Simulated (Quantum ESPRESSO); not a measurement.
**BH3 (Pm-3m): what a setting does to the phonons**

Aim: how the phonons of BH3 (Pm-3m) move with one setting, and at what cost.

Calculated with Quantum ESPRESSO 7.5; DFT LDA, scalar-relativistic, plane waves, GBRV ultrasoft pseudopotentials.

The structure was built from a prototype and need not be the compound's stable phase.

### 1. Starting point

Symmetry: Pm-3m, No. 221, cubic system. The conventional cell has a = 3.298 Å, b = 3.298 Å, c = 3.298 Å, α = 90.00°, β = 90.00°, γ = 90.00°. Nearest to B lie 6 H at 1.65 Å. H has 2 B at 1.65 Å nearest. Farther neighbours are not listed.

### 2. A first look

Before anything dear is run, a loose run with smearing shows whether this is a metal and how far the cell is from rest.

Contents of probe.in:

```
&CONTROL
  calculation = 'scf'
  prefix      = 'x'
  outdir      = './tmp'
  pseudo_dir  = './pseudo'
  tprnfor     = .true.
  tstress     = .true.
  verbosity   = 'high'
/
&SYSTEM
  ibrav       = 0
  nat         = 4
  ntyp        = 2
  ecutwfc     = 40.0
  ecutrho     = 240.0
  occupations = 'smearing'
  smearing    = 'gaussian'
  degauss     = 0.01
/
&ELECTRONS
  conv_thr         = 1.0d-07
  mixing_beta      = 0.7
  electron_maxstep = 100
/
ATOMIC_SPECIES
 B      10.8100  B.upf
 H       1.0080  H.upf
CELL_PARAMETERS angstrom
     3.298000000    0.000000000    0.000000000
     0.000000000    3.298000000    0.000000000
     0.000000000    0.000000000    3.298000000
ATOMIC_POSITIONS crystal
 B      0.000000000   0.000000000   0.000000000
 H      0.500000000   0.000000000   0.000000000
 H      0.000000000   0.500000000   0.000000000
 H      0.000000000   0.000000000   0.500000000
K_POINTS automatic
 6 6 6 0 0 0
```

Command:

```sh
$ OMP_NUM_THREADS=1 mpirun -n 4 pw.x -nk 4 -in probe.in > probe.out
```

The program printed:

```text
[banners, grids, parts of the stress and lines that vanish by symmetry left out]
Program PWSCF v.7.5
     Message from routine setup:
     using ibrav=0 with symmetry is DISCOURAGED, use correct ibrav instead
[...]
kinetic-energy cutoff     =      40.0000  Ry
     charge density cutoff     =     240.0000  Ry
     scf convergence threshold =      1.0E-07
[...]
Exchange-correlation=  SLA  PZ   NOGX NOGC
                           (   1   1   0   0   0   0   0)
[...]
48 Sym. Ops., with inversion, found
[...]
(     0          1          0      )
                  (     0          0          1      )
[...]
(  0.0000000  1.0000000  0.0000000 )
                  (  0.0000000  0.0000000  1.0000000 )
[...]
(     0         -1          0      )
                  (     0          0          1      )
[...]
(     1          0          0      )
[...]
( -1.0000000  0.0000000  0.0000000 )
                  (  0.0000000  1.0000000  0.0000000 )
[...]
number of k points=    20  Gaussian smearing, width (Ry)=  0.0100
[...]
End of self-consistent calculation
[...]
the Fermi energy is    -1.1775 ev
!    total energy              =      -9.60191469 Ry
[...]
convergence has been achieved in   5 iterations
[...]
atom    1 type  1   force =     0.00000000    0.00000000    0.00000000
     atom    2 type  2   force =     0.00000000    0.00000000    0.00000000
     atom    3 type  2   force =     0.00000000    0.00000000    0.00000000
     atom    4 type  2   force =     0.00000000    0.00000000    0.00000000
[...]
Total force =     0.000000     Total SCF correction =     0.000000
[...]
total   stress  (Ry/bohr**3)                   (kbar)     P=     -235.44
[...]
XML data file, charge density, pseudopotentials, collected wavefunctions

   JOB DONE.
```

It took 1.1 s on 4 MPI ranks of Arm Neoverse V1, shared host; 4.1 s of CPU time.

This step gave:

| Item | Value |
| --- | --- |
| volume per atom | 8.968 Å³ |
| pressure | -23.54 GPa |
| gap on the k-mesh | 0 eV |

No gap opens on this mesh, so smearing is kept; the start stands at -24 GPa.

### 3. Relaxation

The relaxation runs at a cutoff a fifth above that of the response, since stress converges more slowly with the basis than frequencies do. Forces and stress are brought to rest with tight thresholds.

Contents of relax.in:

```
&CONTROL
  calculation   = 'vc-relax'
  prefix        = 'x'
  outdir        = './tmp'
  pseudo_dir    = './pseudo'
  tprnfor       = .true.
  tstress       = .true.
  forc_conv_thr = 2.0d-05
  etot_conv_thr = 1.0d-07
  nstep         = 40
/
&SYSTEM
  ibrav       = 0
  nat         = 4
  ntyp        = 2
  ecutwfc     = 48
  ecutrho     = 288.0
  occupations = 'smearing'
  smearing    = 'mv'
  degauss     = 0.02
/
&ELECTRONS
  conv_thr         = 1.0d-11
  mixing_beta      = 0.7
  electron_maxstep = 100
/
&IONS
/
&CELL
  press_conv_thr = 0.2
/
ATOMIC_SPECIES
 B      10.8100  B.upf
 H       1.0080  H.upf
CELL_PARAMETERS angstrom
     3.298000000    0.000000000    0.000000000
     0.000000000    3.298000000    0.000000000
     0.000000000    0.000000000    3.298000000
ATOMIC_POSITIONS crystal
 B      0.000000000   0.000000000   0.000000000
 H      0.500000000   0.000000000   0.000000000
 H      0.000000000   0.500000000   0.000000000
 H      0.000000000   0.000000000   0.500000000
K_POINTS automatic
 10 10 10 0 0 0
```

Command:

```sh
$ OMP_NUM_THREADS=1 mpirun -n 4 pw.x -nk 4 -in relax.in > relax.out
```

The program printed:

```text
[banners, grids, parts of the stress and lines that vanish by symmetry left out]
[banner, memory and clock lines left out]
Program PWSCF v.7.5

[...]
kinetic-energy cutoff     =      48.0000  Ry
     charge density cutoff     =     288.0000  Ry
     scf convergence threshold =      1.0E-11
[...]
energy convergence thresh.=      1.0E-07
     force convergence thresh. =      2.0E-05
     press convergence thresh. =      2.0E-01
     Exchange-correlation=  SLA  PZ   NOGX NOGC
                           (   1   1   0   0   0   0   0)
[...]
48 Sym. Ops., with inversion, found
[...]
number of k points=    56  Marzari-Vanderbilt smearing, width (Ry)=  0.0200
[...]
End of self-consistent calculation
[...]
the Fermi energy is    -0.5396 ev
!    total energy              =      -9.59951997 Ry
[...]
convergence has been achieved in   8 iterations
[...]
atom    1 type  1   force =     0.00000000    0.00000000    0.00000000
     atom    2 type  2   force =     0.00000000    0.00000000    0.00000000
     atom    3 type  2   force =     0.00000000    0.00000000    0.00000000
     atom    4 type  2   force =     0.00000000    0.00000000    0.00000000
     Total force =     0.000000     Total SCF correction =     0.000000
[...]
total   stress  (Ry/bohr**3)                   (kbar)     P=     -234.31
[...]
number of bfgs steps    =   0
[...]
CELL_PARAMETERS (angstrom)
[...]
ATOMIC_POSITIONS (crystal)
B                0.0000000000        0.0000000000        0.0000000000
H                0.5000000000        0.0000000000        0.0000000000
H                0.0000000000        0.5000000000        0.0000000000
H                0.0000000000        0.0000000000        0.5000000000
[...]
New effective cutoffs (rho, wfc):  311.99   52.06
[...]
End of self-consistent calculation
[...]
the Fermi energy is     0.1583 ev
!    total energy              =      -9.64235316 Ry
[...]
convergence has been achieved in   7 iterations
[...]
atom    1 type  1   force =     0.00000000    0.00000000    0.00000000
     atom    2 type  2   force =     0.00000000    0.00000000    0.00000000
     atom    3 type  2   force =     0.00000000    0.00000000    0.00000000
     atom    4 type  2   force =     0.00000000    0.00000000    0.00000000
     Total force =     0.000000     Total SCF correction =     0.000000
[...]
total   stress  (Ry/bohr**3)                   (kbar)     P=     -216.10
[...]
number of bfgs steps    =   1
[...]
WARNING: bfgs curvature condition failed, Theta= 0.941
[...]
CELL_PARAMETERS (angstrom)
[...]
ATOMIC_POSITIONS (crystal)
[...]
New effective cutoffs (rho, wfc):  354.76   59.19
[...]
End of self-consistent calculation
[...]
the Fermi energy is     1.5126 ev
!    total energy              =      -9.69005748 Ry
[...]
convergence has been achieved in   9 iterations
[...]
atom    1 type  1   force =     0.00000000    0.00000000    0.00000000
     atom    2 type  2   force =     0.00000000    0.00000000    0.00000000
     atom    3 type  2   force =     0.00000000    0.00000000    0.00000000
     atom    4 type  2   force =     0.00000000    0.00000000    0.00000000
     Total force =     0.000000     Total SCF correction =     0.000000
[...]
!    total energy              =      -9.70702724 Ry
[...]
convergence has been achieved in   8 iterations
[...]
Total force =     0.000000     Total SCF correction =     0.000000
[...]
total   stress  (Ry/bohr**3)                   (kbar)     P=      -22.78
[...]
number of bfgs steps    =   4
[...]
CELL_PARAMETERS (angstrom)
[...]
ATOMIC_POSITIONS (crystal)
[...]
New effective cutoffs (rho, wfc):  402.21   67.11
[...]
the Fermi energy is     3.1448 ev
!    total energy              =      -9.70729275 Ry
[...]
convergence has been achieved in   7 iterations
[...]
Total force =     0.000000     Total SCF correction =     0.000000
[...]
total   stress  (Ry/bohr**3)                   (kbar)     P=       -2.82
[...]
number of bfgs steps    =   5
[...]
CELL_PARAMETERS (angstrom)
[...]
ATOMIC_POSITIONS (crystal)
[...]
New effective cutoffs (rho, wfc):  402.98   67.24
[...]
the Fermi energy is     3.1730 ev
!    total energy              =      -9.70729669 Ry
[...]
convergence has been achieved in   6 iterations
[...]
Total force =     0.000000     Total SCF correction =     0.000000
[...]
total   stress  (Ry/bohr**3)                   (kbar)     P=        0.07
[...]
number of bfgs steps    =   6
[...]
small trust_radius: resetting bfgs history
[...]
CELL_PARAMETERS (angstrom)
[...]
ATOMIC_POSITIONS (crystal)
[...]
New effective cutoffs (rho, wfc):  402.98   67.24
[...]
End of self-consistent calculation
[...]
the Fermi energy is     3.1726 ev
!    total energy              =      -9.70729669 Ry
[...]
convergence has been achieved in   4 iterations
[...]
atom    1 type  1   force =     0.00000000    0.00000000    0.00000000
     atom    2 type  2   force =     0.00000000    0.00000000    0.00000000
     atom    3 type  2   force =     0.00000000    0.00000000    0.00000000
     atom    4 type  2   force =     0.00000000    0.00000000    0.00000000
     Total force =     0.000000     Total SCF correction =     0.000000
[...]
total   stress  (Ry/bohr**3)                   (kbar)     P=        0.03
[...]
bfgs converged in   8 scf cycles and   7 bfgs steps
[...]
End of BFGS Geometry Optimization
     Final enthalpy           =      -9.7072966916 Ry
     File ./tmp/x.bfgs deleted, as requested
[...]
CELL_PARAMETERS (angstrom)
[...]
ATOMIC_POSITIONS (crystal)
[...]
H                0.0000000000        0.5000000000        0.0000000000
H                0.0000000000        0.0000000000        0.5000000000
[...]
Final scf calculation at the relaxed structure.
[...]
kinetic-energy cutoff     =      48.0000  Ry
     charge density cutoff     =     288.0000  Ry
     scf convergence threshold =      1.0E-13
[...]
press convergence thresh. =      2.0E-01
     Exchange-correlation=  SLA  PZ   NOGX NOGC
                           (   1   1   0   0   0   0   0)
[...]
48 Sym. Ops., with inversion, found
[...]
number of k points=    56  Marzari-Vanderbilt smearing, width (Ry)=  0.0200
[...]
End of self-consistent calculation
[...]
the Fermi energy is     3.1733 ev
!    total energy              =      -9.70705532 Ry
[...]
convergence has been achieved in   8 iterations
[...]
atom    1 type  1   force =     0.00000000    0.00000000    0.00000000
     atom    2 type  2   force =     0.00000000    0.00000000    0.00000000
     atom    3 type  2   force =     0.00000000    0.00000000    0.00000000
     atom    4 type  2   force =     0.00000000    0.00000000    0.00000000
     Total force =     0.000000     Total SCF correction =     0.000000
[...]
total   stress  (Ry/bohr**3)                   (kbar)     P=        0.09
[...]
XML data file, charge density, pseudopotentials, collected wavefunctions
```

Wall time 14 s (4 MPI ranks); 54 s of CPU time.

The steps of the relaxation:

```
step  energy less that of the first step (eV)  largest force (eV/Å)  pressure (GPa)  volume (Å³)
   1                                   0.0000                0.0000          -23.43        35.87
   2                                  -0.5828                0.0000          -21.61        31.75
   3                                  -1.2318                0.0000          -14.54        26.19
   4                                  -1.3766                0.0000           13.63        19.34
   5                                  -1.4627                0.0000           -2.28        22.14
   6                                  -1.4663                0.0000           -0.28        21.69
   7                                  -1.4664                0.0000            0.01        21.63
   8                                  -1.4664                0.0000            0.00        21.63
   9                                  -1.4631                0.0000            0.01        21.63
```

```
     cell as run  before  after   change
           a (Å)   3.298  2.786  -15.5 %
           b (Å)   3.298  2.786  -15.5 %
           c (Å)   3.298  2.786  -15.5 %
volume (Å³/atom)    8.97   5.41  -39.7 %
```

The last row of the table of steps is pw.x's closing run on a basis chosen anew for the final cell, so its energy can jump.

This step gave:

- volume per atom: 5.408 Å³
- pressure: 0.009 GPa

The volume changes by -39.7 % from the cell with which this run began.

### 4. Self-consistent run for the response

The response is built on this ground state, so it is converged far tighter than an energy would need. Smearing stays on, as the first look found no gap above 0.3 eV.

Contents of scf.in:

```
&CONTROL
  calculation = 'scf'
  prefix      = 'x'
  outdir      = './tmp'
  pseudo_dir  = './pseudo'
  tprnfor     = .true.
  tstress     = .true.
/
&SYSTEM
  ibrav       = 0
  nat         = 4
  ntyp        = 2
  ecutwfc     = 40.0
  ecutrho     = 240.0
  occupations = 'smearing'
  smearing    = 'mv'
  degauss     = 0.02
/
&ELECTRONS
  conv_thr         = 1.0d-12
  mixing_beta      = 0.7
  electron_maxstep = 100
/
ATOMIC_SPECIES
 B      10.8100  B.upf
 H       1.0080  H.upf
CELL_PARAMETERS angstrom
     2.786345751    0.000000000    0.000000000
     0.000000000    2.786345751    0.000000000
     0.000000000    0.000000000    2.786345751
ATOMIC_POSITIONS crystal
 B      0.000000000   0.000000000   0.000000000
 H      0.500000000   0.000000000   0.000000000
 H      0.000000000   0.500000000   0.000000000
 H      0.000000000   0.000000000   0.500000000
K_POINTS automatic
 12 12 12 0 0 0
```

Command:

```sh
$ OMP_NUM_THREADS=1 mpirun -n 4 pw.x -nk 4 -in scf.in > scf.out
```

The program printed:

```text
[banners, grids, parts of the stress and lines that vanish by symmetry left out]
[banner, memory and clock lines left out]
Program PWSCF v.7.5

[...]
kinetic-energy cutoff     =      40.0000  Ry
     charge density cutoff     =     240.0000  Ry
     scf convergence threshold =      1.0E-12
[...]
Exchange-correlation=  SLA  PZ   NOGX NOGC
                           (   1   1   0   0   0   0   0)
[...]
48 Sym. Ops., with inversion, found
[...]
number of k points=    84  Marzari-Vanderbilt smearing, width (Ry)=  0.0200
[...]
End of self-consistent calculation
[...]
the Fermi energy is     3.3989 ev
!    total energy              =      -9.70797350 Ry
[...]
convergence has been achieved in   8 iterations
[...]
atom    1 type  1   force =     0.00000000    0.00000000    0.00000000
     atom    2 type  2   force =     0.00000000    0.00000000    0.00000000
     atom    3 type  2   force =     0.00000000    0.00000000    0.00000000
     atom    4 type  2   force =     0.00000000    0.00000000    0.00000000
     Total force =     0.000000     Total SCF correction =     0.000000
[...]
total   stress  (Ry/bohr**3)                   (kbar)     P=       -2.16
[...]
XML data file, charge density, pseudopotentials, collected wavefunctions
```

It took 2 s on 4 MPI ranks; 7.8 s of CPU time.

This step gave:

- pressure: -0.2160 GPa

The cell stands at -0.22 GPa, close enough for stiff modes, while soft ones can move.

[end of part 1 of 5]

[Host names and launcher messages were left out of these logs when they were recorded.]

[Logs are printed without paths, hosts, clocks, repeated set-up lines and the standing remarks that a program may print on its own settings, such as how far it seeks lower states.]

[Hosts, paths, dates, database ids (printed as entryN), source tags and the programs' standing remarks are cut or masked in the printed files.]
